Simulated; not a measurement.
Computed results, one entry a study. Some values are withheld and marked by numbers in brackets.

```xyz
36
Lattice="5.044 0.000 0.000 2.522 4.369 0.000 0.000 0.000 21.514" Properties=species:S:1:pos:R:3 subject="C(111) with OH: bands and core levels" method="DFT, PBE, plane-wave PAW, default files, scalar-relativistic" program="unnamed code" settings_of_one_run="cutoff 420 eV, 6×6×1 k-mesh, Fermi-Dirac occupations, smearing width 0.02 eV, photon energies (21.2, 60, 1253.6, 1486.7, 9251.7) eV, gaussian fwhm 0.45 eV, lorentzian fwhm at zero 0.2 eV, lorentzian slope 0.08 eV per eV, sample temperature 77 K, light linear, analyser angle 54.7 deg from the beam (unpolarised) or the polarisation (linear), emission gaussian fwhm 0.3 eV, emission angle 75 deg from the normal, DOS method Gaussian, spectral half width 0.15 eV, supercell matrix ([2, 0, 0], [0, 2, 0], [0, 0, 1]), paw, dipole on, PAW set soft 2" cost="3 runs, 10 min in all on 4 threads of Arm Neoverse V1, shared host (the runs of this entry)" notes="The program’s warnings: xc potential rough in thin density. These regions are too coarse for a count of the upper face’s surface states. The affinity uses the Kohn–Sham gap, which is too small, so the true affinity is lower and the true ionisation potential usually higher." ionisation_potential="4.35 eV (upper face; lower face 2.63 eV)" electron_affinity_kohn_sham="[1]" c_core_shifts_among_the_listed_atoms_from_the_last_listed_one="-0.04 to +0.98 eV"
H     0.750    0.418   14.482
H     3.272    0.418   14.482
H     2.011    2.602   14.482
H     4.533    2.602   14.482
O    -0.067   -0.041   14.168
O     2.455   -0.041   14.168
O     1.194    2.143   14.168
O     3.717    2.143   14.168
C    -0.009   -0.006   12.750
C     2.513   -0.006   12.750
C     1.252    2.179   12.750
C     3.775    2.179   12.750
C     5.040    1.453   12.234
C     2.517    1.453   12.234
C     6.301    3.638   12.234
C     3.779    3.638   12.234
C     5.044    1.456   10.686
C     2.522    1.456   10.686
C     6.305    3.640   10.686
C     3.783    3.640   10.686
C     1.261    0.728   10.170
C     3.783    0.728   10.170
C     2.522    2.912   10.170
C     5.044    2.912   10.170
C     1.261    0.728    8.625
C     3.783    0.728    8.625
C     2.522    2.912    8.625
C     5.044    2.912    8.625
C     0.000    0.000    8.110
C     2.522    0.000    8.110
C     1.261    2.184    8.110
C     3.783    2.184    8.110
H     0.000    0.000    7.000
H     2.522    0.000    7.000
H     1.261    2.184    7.000
H     3.783    2.184    7.000
```

Fill in the bracketed values.

[1] electron affinity (Kohn–Sham) (H2C6O): 2.53 eV (slab's lowest empty level against the upper vacuum). The valence top of C(111) with OH lies 4.35 eV (upper face; lower face 2.63 eV) below the vacuum and the lowest empty level 2.53 eV below the vacuum of the upper face.

[Logs are printed without paths, hosts, clocks, repeated set-up lines and the standing remarks that a program may print on its own settings, such as how far it seeks lower states.]

[Hosts, paths, dates, database ids (printed as entryN), source tags and the programs' standing remarks are cut or masked in the printed files.]

[Maps of the electrostatic potential energy from the program leave out the sawtooth potential of an applied field or a dipole correction, so their vacuum need not be flat; work functions include it.]
